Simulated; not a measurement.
# Simulated STM of W(110)-(2x2)-La, shortbridge site

Wanted: filled- and empty-state images of W(110)-(2x2)-La, shortbridge site.

Method: plane-wave DFT, PBE-D3(BJ), built-in PAW, in the first sound run; inputs show where later runs differ.

## (1) Set-up

The cell holds 17 atoms: 16 W and 1 La. Cell: a = 5.473 Å, b = 5.473 Å, c = 27.209 Å, α = 90.0°, β = 90.0°, γ = 70.5°. Vacuum lies along c.

## (2) Relaxing the slab

The structure is relaxed first, because levels and dipoles at a surface follow the positions of the outer atoms.

The input, input.yaml:

```yaml
crystal:
  lattice:
    - [5.4732805519, 0.0, 0.0]
    - [1.8244268506, 5.1602583915, 0.0]
    - [0.0, 0.0, 27.2088599835]
  atoms:
    - { symbol: W, position: [0.0, 0.0, 0.3123982411] }
    - { symbol: W, position: [0.0, 0.5, 0.3123982411] }
    - { symbol: W, position: [0.5, 0.0, 0.3123982411] }
    - { symbol: W, position: [0.5, 0.5, 0.3123982411] }
    - { symbol: W, position: [0.25, 0.25, 0.3945206611] }
    - { symbol: W, position: [0.25, 0.75, 0.3945206611] }
    - { symbol: W, position: [0.75, 0.25, 0.3945206611] }
    - { symbol: W, position: [0.75, 0.75, 0.3945206611] }
    - { symbol: W, position: [0.0, 0.0, 0.4766430811] }
    - { symbol: W, position: [0.0, 0.5, 0.4766430811] }
    - { symbol: W, position: [0.5, 0.0, 0.4766430811] }
    - { symbol: W, position: [0.5, 0.5, 0.4766430811] }
    - { symbol: W, position: [0.25, 0.25, 0.5587655012] }
    - { symbol: W, position: [0.25, 0.75, 0.5587655012] }
    - { symbol: W, position: [0.75, 0.25, 0.5587655012] }
    - { symbol: W, position: [0.75, 0.75, 0.5587655012] }
    - { symbol: La, position: [0.0, 0.25, 0.6876017589] }
kpoints:
  mp_grid: { grid: [6, 6, 1] }
hamiltonian:
  xc: pbe
  dispersion: d3bj
scf:
  occupations: { method: fermi_dirac, width: 0.1 }
  convergence: { dr2_threshold: 1.0e-08 }
efield:
  axis: 3
  dipole_correction: true
  ramp_position: 0.97
  ramp_width: 0.06
relax:
  f_tol: 0.015
  max_steps: 90
  constraints: [{ sites: [0, 1, 2, 3, 4, 5, 6, 7] }]
output:
  write_potential: true
  write_density: true
  volumetric_format: npy
```

The run is started by

```sh
$ dft run input.yaml --threads 4 --pin off --max-ram 12288MiB --backend cpu --events-out ev --progress --plain --runs-dir out
```

Numbers of over 12 decimals in the logs are rounded to 6 here.

The program printed:

```text
Engine: dft, aarch64-unknown-linux-gnu
Pseudopotentials: kind: paw
Pseudopotential: W, paw, valence charge 14, recommended cutoff 420 eV (normal), W.paw
Pseudopotential: La, paw, valence charge 11, recommended cutoff 420 eV (normal), La.paw
Functional definition: PBE
  parameter kappa = 0.804
  parameter beta = 0.066725
  exchange = pbe_x(kappa = kappa, mu = beta*pi^2/3)
  correlation = pbe_c(beta = beta)
Crystal: 17 atoms, lattice volume = 768.475 Å³
Basis set: ecut = 420 eV, 15011 PW (Γ), exchange–correlation on 80×80×384 points (8 copies of the dense FFT grid, shifted against one another)
Bands: 141, of which v1, the nominal top of the filled ones, is band 118 counted from 1 (117 counted from 0)
Symmetry: 2 space group operations
Space group: P2 (ITA 3), of the structure as read, at distance tolerance 9.2e-5 Å
k-points: 20 of 36
Non-local potential: W, projectors of the file, l = 0: 3, l = 1: 2, l = 2: 2, l = 3: 1
Non-local potential: La, projectors of the file, l = 0: 3, l = 1: 2, l = 2: 2, l = 3: 3
PAW form: soft (Blöchl's): semilocal exchange-correlation on the pseudo side does not see the compensation charge
PAW one-centre angular grid: W, 590 points (default); XC on 64 Gauss nodes
PAW one-centre angular grid: La, 590 points (default); XC on 64 Gauss nodes
Initial density: superposition of atomic densities (neutral atoms: chi_scale 0, normalization atom), corrected by the library's trained network
Initial wavefunctions: pseudopotential atomic-orbital guess
Functional: x = pbe(κ = 0.804, μ = 0.219515), c = pbe(β = 0.066725)
SCF iter   1: F=—  HF=-172405.616324 eV  |F-HF|=—  |Δ(HF+E_count)|=         —  Δρ=5.57e-2  dr2=2.51e2  ethr=1.77e-3  p=0.577 e·Å  D=1.36e-1 V/Å  ΔV_dip=-3.70 eV  dr2_dipole=1.72e2  V_vac-E_F(+/−)=1.91/5.61 eV  ⟨swp⟩=9.8  Hψ=14042  notcnv=0
efield: sawtooth ramp at fractional position 0.9700 (set: `efield.ramp_position`, or a place that a band, a saddle search or an elastic batch's reference lends), width 0.0600; the density the first Hamiltonian is built on has a dipole p = 0.577 e·Å; the dipole correction subtracts the counter field D = 1.36e-1 V/Å, which shifts the + side's vacuum level by -3.70 eV against the − side's; the planar-averaged density in the ramp window peaks in size at 4.9e-5 e/Å³
preconditioner: auto → LDOS  [metal: Δε(μ)=0.008 eV  Ē_g=4.493 eV  σ=0.100 eV  W_gap=0.02  n_scr=134 (ndim 8)  ℏωp=13.7 eV  f_vac=0.516  D(μ)=34.54/eV (n_scr^D=314)  β→1.0]
SCF iter   2: F=—  HF=-172404.892104 eV  |F-HF|=—  |Δ(HF+E_count)|=   7.24e-1  Δρ=7.82e-2  dr2=9.28e1  ethr=1.77e-3  p=0.362 e·Å  D=8.52e-2 V/Å  ΔV_dip=-2.32 eV  dr2_dipole=1.63e1  V_vac-E_F(+/−)=2.59/4.91 eV  ⟨swp⟩=4.2  Hψ=5173  notcnv=0
SCF iter   3: F=—  HF=-172404.184359 eV  |F-HF|=—  |Δ(HF+E_count)|=   7.08e-1  Δρ=5.58e-2  dr2=6.60e1  ethr=1.77e-3  p=0.396 e·Å  D=9.34e-2 V/Å  ΔV_dip=-2.54 eV  dr2_dipole=1.92e1  V_vac-E_F(+/−)=2.40/4.94 eV  ⟨swp⟩=3.7  Hψ=6592  notcnv=0
SCF iter   4: F=—  HF=-172404.819930 eV  |F-HF|=—  |Δ(HF+E_count)|=   6.36e-1  Δρ=8.44e-2  dr2=1.25e2  ethr=1.77e-3  p=0.350 e·Å  D=8.24e-2 V/Å  ΔV_dip=-2.24 eV  dr2_dipole=2.58e1  V_vac-E_F(+/−)=2.62/4.86 eV  ⟨swp⟩=2.3  Hψ=3514  notcnv=0
SCF iter   5: F=—  HF=-172404.454910 eV  |F-HF|=—  |Δ(HF+E_count)|=   3.65e-1  Δρ=3.78e-2  dr2=5.94e1  ethr=1.77e-3  p=0.370 e·Å  D=8.71e-2 V/Å  ΔV_dip=-2.37 eV  dr2_dipole=2.03e1  V_vac-E_F(+/−)=2.45/4.82 eV  ⟨swp⟩=3.5  Hψ=5004  notcnv=0
SCF iter   6: F=—  HF=-172404.321650 eV  |F-HF|=—  |Δ(HF+E_count)|=   1.33e-1  Δρ=2.07e-2  dr2=5.30e0  ethr=1.77e-3  p=0.328 e·Å  D=7.73e-2 V/Å  ΔV_dip=-2.10 eV  dr2_dipole=2.58e0  V_vac-E_F(+/−)=2.52/4.63 eV  ⟨swp⟩=3.5  Hψ=5447  notcnv=0
SCF iter   7: F=—  HF=-172403.993351 eV  |F-HF|=—  |Δ(HF+E_count)|=   3.28e-1  Δρ=9.88e-3  dr2=1.02e0  ethr=1.77e-3  p=0.365 e·Å  D=8.58e-2 V/Å  ΔV_dip=-2.34 eV  dr2_dipole=4.73e-1  V_vac-E_F(+/−)=2.43/4.76 eV  ⟨swp⟩=2.6  Hψ=3048  notcnv=0
SCF iter   8: F=—  HF=-172403.820706 eV  |F-HF|=—  |Δ(HF+E_count)|=   1.73e-1  Δρ=4.28e-3  dr2=1.46e0  ethr=4.35e-4  p=0.381 e·Å  D=8.96e-2 V/Å  ΔV_dip=-2.44 eV  dr2_dipole=1.04e0  V_vac-E_F(+/−)=2.43/4.87 eV  ⟨swp⟩=3.7  Hψ=6389  notcnv=0
SCF iter   9: F=—  HF=-172403.756912 eV  |F-HF|=—  |Δ(HF+E_count)|=   6.38e-2  Δρ=2.68e-3  dr2=1.79e-1  ethr=4.35e-4  p=0.351 e·Å  D=8.26e-2 V/Å  ΔV_dip=-2.25 eV  dr2_dipole=9.66e-2  V_vac-E_F(+/−)=2.62/4.86 eV  ⟨swp⟩=2.2  Hψ=3082  notcnv=0
SCF iter  10: F=—  HF=-172403.763959 eV  |F-HF|=—  |Δ(HF+E_count)|=   7.05e-3  Δρ=2.77e-3  dr2=1.30e-1  ethr=7.61e-5  p=0.329 e·Å  D=7.74e-2 V/Å  ΔV_dip=-2.11 eV  dr2_dipole=5.18e-2  V_vac-E_F(+/−)=2.78/4.88 eV  ⟨swp⟩=2.4  Hψ=4123  notcnv=0
SCF iter  11: F=—  HF=-172403.752588 eV  |F-HF|=—  |Δ(HF+E_count)|=   1.14e-2  Δρ=1.56e-3  dr2=8.40e-3  ethr=5.53e-5  p=0.325 e·Å  D=7.65e-2 V/Å  ΔV_dip=-2.08 eV  dr2_dipole=2.33e-4  V_vac-E_F(+/−)=2.81/4.89 eV  ⟨swp⟩=1.6  Hψ=2855  notcnv=0
SCF iter  12: F=—  HF=-172403.746672 eV  |F-HF|=—  |Δ(HF+E_count)|=   5.92e-3  Δρ=1.53e-3  dr2=6.76e-2  ethr=3.57e-6  p=0.331 e·Å  D=7.80e-2 V/Å  ΔV_dip=-2.12 eV  dr2_dipole=2.07e-2  V_vac-E_F(+/−)=2.75/4.87 eV  ⟨swp⟩=3.0  Hψ=5319  notcnv=0
SCF iter  13: F=—  HF=-172403.745030 eV  |F-HF|=—  |Δ(HF+E_count)|=   1.64e-3  Δρ=7.35e-4  dr2=9.02e-3  ethr=3.57e-6  p=0.326 e·Å  D=7.68e-2 V/Å  ΔV_dip=-2.09 eV  dr2_dipole=1.81e-3  V_vac-E_F(+/−)=2.79/4.88 eV  ⟨swp⟩=2.0  Hψ=3983  notcnv=0
SCF iter  14: F=—  HF=-172403.744747 eV  |F-HF|=—  |Δ(HF+E_count)|=   2.84e-4  Δρ=3.94e-4  dr2=3.63e-3  ethr=3.57e-6  p=0.323 e·Å  D=7.61e-2 V/Å  ΔV_dip=-2.07 eV  dr2_dipole=9.52e-4  V_vac-E_F(+/−)=2.81/4.89 eV  ⟨swp⟩=1.2  Hψ=2825  notcnv=0
SCF iter  15: F=—  HF=-172403.744672 eV  |F-HF|=—  |Δ(HF+E_count)|=   7.48e-5  Δρ=1.90e-4  dr2=9.69e-4  ethr=1.55e-6  p=0.322 e·Å  D=7.59e-2 V/Å  ΔV_dip=-2.06 eV  dr2_dipole=2.87e-4  V_vac-E_F(+/−)=2.82/4.89 eV  ⟨swp⟩=1.1  Hψ=2844  notcnv=0
SCF iter  16: F=—  HF=-172403.744654 eV  |F-HF|=—  |Δ(HF+E_count)|=   1.79e-5  Δρ=4.07e-5  dr2=4.35e-5  ethr=4.12e-7  p=0.322 e·Å  D=7.58e-2 V/Å  ΔV_dip=-2.06 eV  dr2_dipole=1.50e-5  V_vac-E_F(+/−)=2.83/4.89 eV  ⟨swp⟩=1.5  Hψ=2924  notcnv=0
SCF iter  17: F=—  HF=-172403.744607 eV  |F-HF|=—  |Δ(HF+E_count)|=   4.69e-5  Δρ=1.21e-5  dr2=3.48e-6  ethr=1.85e-8  p=0.322 e·Å  D=7.58e-2 V/Å  ΔV_dip=-2.06 eV  dr2_dipole=4.44e-7  V_vac-E_F(+/−)=2.83/4.89 eV  ⟨swp⟩=2.5  Hψ=4215  notcnv=0
SCF iter  18: F=—  HF=-172403.745414 eV  |F-HF|=—  |Δ(HF+E_count)|=   8.07e-4  Δρ=2.23e-6  dr2=9.13e-8  ethr=1.48e-9  p=0.322 e·Å  D=7.58e-2 V/Å  ΔV_dip=-2.06 eV  dr2_dipole=1.38e-8  V_vac-E_F(+/−)=2.83/4.89 eV  ⟨swp⟩=2.5  Hψ=3832  notcnv=0
[...]
relax step   7: F+E_penalty+E_count = -172405.60210189 eV  Δ(F+E_penalty+E_count) = -4.613e-2 eV  max|allowed force component| = 1.224e-1 eV/Å  Δτ_max = 0.1496 Å  (11 SCF iters, accepted)
[...]
relax step   8: F+E_penalty+E_count = -172405.60878140 eV  Δ(F+E_penalty+E_count) = -6.680e-3 eV  max|allowed force component| = 2.293e-2 eV/Å  Δτ_max = 0.0349 Å  (10 SCF iters, accepted)
SCF iter   1: F=—  HF=-172405.608142 eV  |F-HF|=—  |Δ(HF+E_count)|=         —  Δρ=1.23e-4  dr2=1.58e-4  ethr=1.15e-6  p=0.396 e·Å  D=9.32e-2 V/Å  ΔV_dip=-2.54 eV  dr2_dipole=3.06e-5  V_vac-E_F(+/−)=2.36/4.89 eV  ⟨swp⟩=2.2  Hψ=4493  notcnv=0
efield: sawtooth ramp at fractional position 0.9700 (set: `efield.ramp_position`, or a place that a band, a saddle search or an elastic batch's reference lends), width 0.0600; the density the first Hamiltonian is built on has a dipole p = 0.396 e·Å; the dipole correction subtracts the counter field D = 9.32e-2 V/Å, which shifts the + side's vacuum level by -2.54 eV against the − side's; the planar-averaged density in the ramp window peaks in size at 1.9e-6 e/Å³
preconditioner: auto → LDOS  [metal: Δε(μ)=0.031 eV  Ē_g=5.018 eV  σ=0.100 eV  W_gap=0.08  n_scr=134 (ndim 8)  ℏωp=13.7 eV  f_vac=0.555  D(μ)=13.23/eV (n_scr^D=76)  β→1.0]
SCF iter   2: F=—  HF=-172405.608141 eV  |F-HF|=—  |Δ(HF+E_count)|=   3.18e-7  Δρ=4.12e-5  dr2=3.02e-5  ethr=6.72e-8  p=0.396 e·Å  D=9.32e-2 V/Å  ΔV_dip=-2.54 eV  dr2_dipole=6.30e-8  V_vac-E_F(+/−)=2.36/4.89 eV  ⟨swp⟩=2.8  Hψ=5036  notcnv=0
SCF iter   3: F=—  HF=-172405.608095 eV  |F-HF|=—  |Δ(HF+E_count)|=   4.67e-5  Δρ=1.89e-5  dr2=8.44e-6  ethr=1.28e-8  p=0.396 e·Å  D=9.32e-2 V/Å  ΔV_dip=-2.54 eV  dr2_dipole=6.72e-8  V_vac-E_F(+/−)=2.36/4.89 eV  ⟨swp⟩=2.6  Hψ=5375  notcnv=0
SCF iter   4: F=—  HF=-172405.608900 eV  |F-HF|=—  |Δ(HF+E_count)|=   8.05e-4  Δρ=4.75e-6  dr2=3.50e-7  ethr=3.59e-9  p=0.396 e·Å  D=9.32e-2 V/Å  ΔV_dip=-2.54 eV  dr2_dipole=8.16e-10  V_vac-E_F(+/−)=2.36/4.89 eV  ⟨swp⟩=2.5  Hψ=4659  notcnv=0
SCF iter   5: F=—  HF=-172405.608900 eV  |F-HF|=—  |Δ(HF+E_count)|=   3.26e-8  Δρ=1.42e-6  dr2=3.09e-8  ethr=1.49e-10  p=0.396 e·Å  D=9.32e-2 V/Å  ΔV_dip=-2.54 eV  dr2_dipole=1.63e-12  V_vac-E_F(+/−)=2.36/4.89 eV  ⟨swp⟩=2.6  Hψ=5361  notcnv=0
SCF iter   6: F=-172405.608900 eV  HF=-172405.608900 eV  |F-HF|=4.98e-9  |Δ(HF+E_count)|=   3.92e-8  Δρ=4.82e-7  dr2=3.81e-9  ethr=4.26e-12  p=0.396 e·Å  D=9.32e-2 V/Å  ΔV_dip=-2.54 eV  dr2_dipole=8.74e-11  V_vac-E_F(+/−)=2.36/4.89 eV  ⟨swp⟩=11.8  Hψ=21742  notcnv=0
SCF 9 converged in 6 iterations: F = -172405.608900 eV  dr2 = 3.81e-9
relax step   9: F+E_penalty+E_count = -172405.60889959 eV  Δ(F+E_penalty+E_count) = -1.182e-4 eV  max|allowed force component| = 4.472e-3 eV/Å  Δτ_max = 0.0019 Å  (6 SCF iters, accepted)
NSCF: frozen V_eff on 20 k-points
the band table was solved once a step of the walk had ended and its energy, with any forces and stress, was formed, with the checks that follow a solve (12156 applications of the Hamiltonian). They found nothing against the state; the energy, forces and stress were not computed again (output.eigenvalues in the input reference)
WARN: The output density's exchange-correlation potential varies sharply where the density is thin. Do not read a vacuum level from v_tot or v_xc, or from such a field of the output density. On a cell that repeats whose density bears no net charge and no dipole along the vacuum's axis use v_es (v_loc + v_h of the components); under efield.dipole_correction with no amplitude use v_es + v_field, which holds any externa [...]
SCF converged after 6 iterations
Free energy (F): -172405.608900 eV
Harris-Foulkes:  -172405.608900 eV  (|F-HF|=4.98e-9)
Internal energy: -172405.172901 eV  (E = F + TS)
E sigma→0 (E₀):  -172405.390900 eV
Entropy (-TS):   -0.435999 eV (-25.647 meV/atom)
Fermi energy:    5.853061 eV
Dipole field:    D = 0.093224 V/Å  (p = 0.395910 e·Å, saw-weighted, corrected)
Work function:   Φ+ = 2.3552 eV   Φ− = 4.8917 eV
Levels:          The Fermi level and band energies are counted from a zero that moves with the ramp; work functions are not
--- Per-component energies (eV) ---
  E_band       = -5113.178208
  E_kinetic    = 7370.101628
  E_local      = -351018.577556  (includes V_loc(G=0)·N_el)
  E_nonlocal   = 113.208422
  E_hartree    = 172200.434256
  E_xc         = -4395.334335
  E_vxc        = -3948.379325  (∫ρ·V_xc dr)
  E_paw        = -142416.878401  (= ΣΔE_a)
  E_vpaw       = -2063.012516  (= ΣTr[D̂ρ^β])
  E_aug_tail   = -0.000951  (compensation charges beyond the density's cutoff)
  E_efield     = 0.018454  (sawtooth field / dipole correction)
  E_vefield    = 32.610438  (∫n·V_field dr)
  E_ewald      = 145750.457324
  E_disp       = -8.601741  (pairwise vdW)
  E_smearing   = -0.435999  (= −TS)
  E_closure    = 0.000000  (closes the sum)
  Σ components = -172405.608900   (vs F -172405.608900, Δ=0.00e0)
--- Forces (eV/Å), atoms counted from 1 ---
  atom   1  W      0.00632777    -0.01519838     0.50306258
  atom   2  W     -0.00632777     0.01519838     0.50306258
  atom   3  W     -0.00497775     0.02591452     0.49691532
  atom   4  W      0.00497775    -0.02591452     0.49691532
  atom   5  W      0.02299431     0.00884291    -0.48332023
  atom   6  W     -0.02300192     0.04974319    -0.51669770
  atom   7  W     -0.02299431    -0.00884291    -0.48332023
  atom   8  W      0.02300192    -0.04974319    -0.51669770
  atom   9  W     -0.00121150    -0.00189417    -0.00041203
  atom  10  W      0.00121150     0.00189417    -0.00041203
  atom  11  W      0.00054724    -0.00099129     0.00007887
  atom  12  W     -0.00054724     0.00099129     0.00007887
  atom  13  W     -0.00447210    -0.00197655     0.00052285
  atom  14  W     -0.00264720    -0.00076105    -0.00006589
  atom  15  W      0.00447210     0.00197655     0.00052285
  atom  16  W      0.00264720     0.00076105    -0.00006589
  atom  17  La     0.00000000    -0.00000000    -0.00015948
  max |Σ_I F_I| component: 8.05e-6 eV/Å
--- Band table (eV; the first three rows and the last of 20) ---
  k-point 0: bands = [... 114 lower, 6.0816, 6.2261, 6.4895, 6.7310, 6.7463, 6.7928, 6.9741, 7.1307, ... 19 higher]
  k-point 1: bands = [... 114 lower, 5.8874, 6.0010, 6.1147, 6.2588, 6.4886, 6.7333, 6.8452, 7.0120, ... 19 higher]
  k-point 2: bands = [... 114 lower, 5.3684, 5.5552, 5.7064, 5.8381, 6.0208, 6.2082, 6.4722, 6.6380, ... 19 higher]
  k-point 19: bands = [... 114 lower, 5.1144, 5.1321, 5.3160, 5.3240, 5.4324, 5.4844, 5.8472, 5.9047, ... 19 higher]
--- Relaxed structure (9 steps of the walk, 9 accepted, 0 SCFs on fresh bases) ---
  F+E_penalty+E_count = -172405.60889959 eV   max|allowed force component| = 4.472e-3 eV/Å
  atoms:
    - { symbol: W, position: [0.0, 0.0, 0.3123982411] }
    - { symbol: W, position: [2.7755575615628914e-17, 0.500000, 0.3123982411] }
    - { symbol: W, position: [0.5, 0.0, 0.3123982411] }
    - { symbol: W, position: [0.500000, 0.500000, 0.3123982411] }
    - { symbol: W, position: [0.250000, 0.250000, 0.3945206611] }
    - { symbol: W, position: [0.250000, 0.750000, 0.3945206611] }
    - { symbol: W, position: [0.750000, 0.250000, 0.3945206611] }
    - { symbol: W, position: [0.75, 0.750000, 0.3945206611] }
    - { symbol: W, position: [0.00160396, -0.00241098, 0.476743] }
    - { symbol: W, position: [-0.00160396, 0.502411, 0.476743] }
    - { symbol: W, position: [0.501133, -0.0025928, 0.476891] }
    - { symbol: W, position: [0.498867, 0.502593, 0.476891] }
    - { symbol: W, position: [0.255814, 0.240398, 0.556297] }
    - { symbol: W, position: [0.249776, 0.745657, 0.559669] }
    - { symbol: W, position: [0.744186, 0.259602, 0.556297] }
    - { symbol: W, position: [0.750224, 0.754343, 0.559669] }
    - { symbol: La, position: [1.3877787807814457e-17, 0.250000, 0.647450] }
```

Elapsed: 13 min, on 4 threads of Arm Neoverse V1, shared host; peak memory 3 GiB; 51 min of CPU time.

Step by step:

```
step  energy less that of the first step (eV)  largest force component (eV/Å)
   1                                   0.0000                          2.3104
   2                                  -0.4666                          2.0825
   3                                  -0.7799                          1.8074
   4                                  -1.2204                          2.1747
   5                                  -1.5963                          1.3879
   6                                  -1.8106                          0.3484
   7                                  -1.8567                          0.1224
   8                                  -1.8634                          0.0229
   9                                  -1.8635                          0.0045
```

The run keeps the 2 symmetry operations that it works with, so distortions that break them were not tested.

The atoms that moved most (Å):

```
atom      dx      dy      dz  length
La17   0.000   0.000  -1.092   1.092
 W13   0.014  -0.050  -0.067   0.085
 W15  -0.014   0.050  -0.067   0.085
 W14  -0.009  -0.022   0.025   0.035
 W16   0.009   0.022   0.025   0.035
 W11   0.001  -0.013   0.007   0.015
 W12  -0.001   0.013   0.007   0.015
  W9   0.004  -0.012   0.003   0.013
```

This step gave:

```
energy at zero smearing        : -172405.3909 eV
work function, upper face      : 2.355 eV
work function, lower face      : 4.892 eV
dipole along the normal        : 0.3959 e·Å
step between the vacuum levels : -2.537 eV
```

The relaxation took 9 steps and lowered the energy by 1.9 eV; the largest force on the free atoms ends at 0.0045 eV/Å.

The work function of the upper face is 2.36 eV.

[end of part 1 of 3]

[Logs are printed without paths, hosts, clocks, repeated set-up lines and the standing remarks that a program may print on its own settings, such as how far it seeks lower states.]

[Hosts, paths, dates, database ids (printed as entryN), source tags and the programs' standing remarks are cut or masked in the printed files.]
